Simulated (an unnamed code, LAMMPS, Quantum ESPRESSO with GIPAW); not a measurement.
# From local structure to NMR parameters in P4Si6CaO23

The model is a phosphosilicate glass of 34 atoms, P4Si6CaO23, relaxed by DFT.

```xyz
34
Lattice="8.1563 0.1445 -0.0424 0.1445 8.1090 0.0281 -0.0424 0.0281 7.2953" Properties=species:S:1:pos:R:3 pbc="T T T"
P     7.3653    0.8765    3.6617
P     0.3330    3.8210    6.8931
P     2.9136    7.5926    4.9985
P     4.7364    3.8723    2.3711
Si    3.6644    0.9565    2.3738
Si    5.9054    7.5255    5.6170
Si    2.6236    1.6728    6.9182
Si    7.5243    4.8802    2.0859
Si    6.2629    7.7196    1.3469
Si    0.3515    6.0247    4.7601
Ca    5.4980    3.0792    5.1656
O     0.1237   -0.4513    4.0740
O     0.8051    5.0493    6.0847
O     4.5132    2.2808    2.7844
O     4.6324   -0.2762    1.9476
O     7.8018    2.2379    4.0080
O     7.1005    3.5196    6.5742
O     4.6019    4.5633    3.7075
O     6.9042    6.3175    5.3109
O     3.9820    4.2333    1.1597
O     2.2325    8.3555    6.1586
O     4.3253    7.0988    5.4397
O     3.0451    8.5492    3.7800
O     0.5405    4.1992    1.1080
O     4.0035    2.0119    6.2799
O     2.5821    1.2437    1.2168
O     1.3769    2.7011    6.6519
O     0.1456    5.0137    3.5034
O     7.0483    0.7076    2.1277
O     5.9842    0.6047    4.4568
O     2.1086    6.3520    4.6706
O     6.1934    8.1511    7.0779
O     6.3355    3.7763    2.1126
O     6.8890    6.2602    1.5098
```

Atoms are numbered through the whole cell, in this order.

```csv
atom,surroundings,further,mean bond (Å),bridge angle (°)
Si5,Q4,"next 2 P, 2 Si",1.630,141
Si6,Q4,"next 2 P, 2 Si",1.629,137
Si7,Q3,"next 2 P, 1 Si",1.639,141
Si8,Q4,"next 2 P, 2 Si",1.624,143
Si9,Q4,"next 1 P, 3 Si",1.620,143
Si10,Si[5],"next 3 P, 2 Si",1.720,140
```

Estimate the calculated NMR parameters of the sites listed (PBEsol; shieldings by GIPAW, field gradients by a separate PAW run).

σ_iso holds no macroscopic shape term. These nuclei have spin ½ and no quadrupolar coupling.

```
atom  σ_iso (ppm)  span (ppm)
 Si5        433.7        48.0
 Si6        429.7        65.8
 Si7        435.5       154.9
 Si8        435.9        46.6
 Si9        432.8        36.4
Si10        473.9       119.0
```

The mean 29Si shift (read from the shieldings) doesn't fall clearly at every step from Q3 to Q4 here (+2.5 ppm per bridge), as the usual order would have it; the classes hold few atoms. The shares of structural units belong to this one small cell, cooled at 20 K/ps, and are not those of a real glass. The response used a single k-point, (¼, ¼, ¼). In tests on three oxide cells of about 25 atoms that left errors of 1 to 3.5 ppm on Si and Al, under 1 ppm on B, Li and H and 5 to 12 ppm on O (r.m.s., against a shifted 2×2×2 mesh); other nuclei were not tested. Spans missed by up to 10 ppm on Si and Al and by tens of ppm on O, so none are given for anions.

Measured cost (PBEsol, CaSi6P4O23, 34 atoms), on shared hosts:

| program | run | k-mesh | cutoff | hardware | wall time |
| --- | --- | --- | --- | --- | --- |
| unnamed code | SCF and fields at the nuclei | 2×2×2 | 420 eV | 4 threads of Arm Neoverse V1 | 20 s |

Each time is that of one step. Some steps read the files of earlier runs, which need not all be listed here.

[Logs are printed without paths, hosts, clocks, repeated set-up lines and the standing remarks that a program may print on its own settings, such as how far it seeks lower states.]

[Hosts, paths, dates, database ids (printed as entryN), source tags and the programs' standing remarks are cut or masked in the printed files.]

[Where a shifted k mesh is named, it is that of the shielding runs; field gradients and relaxations by the unnamed code can have run on the unshifted mesh.]

[This study's Quantum ESPRESSO runs used a patched development version (8.0dev).]
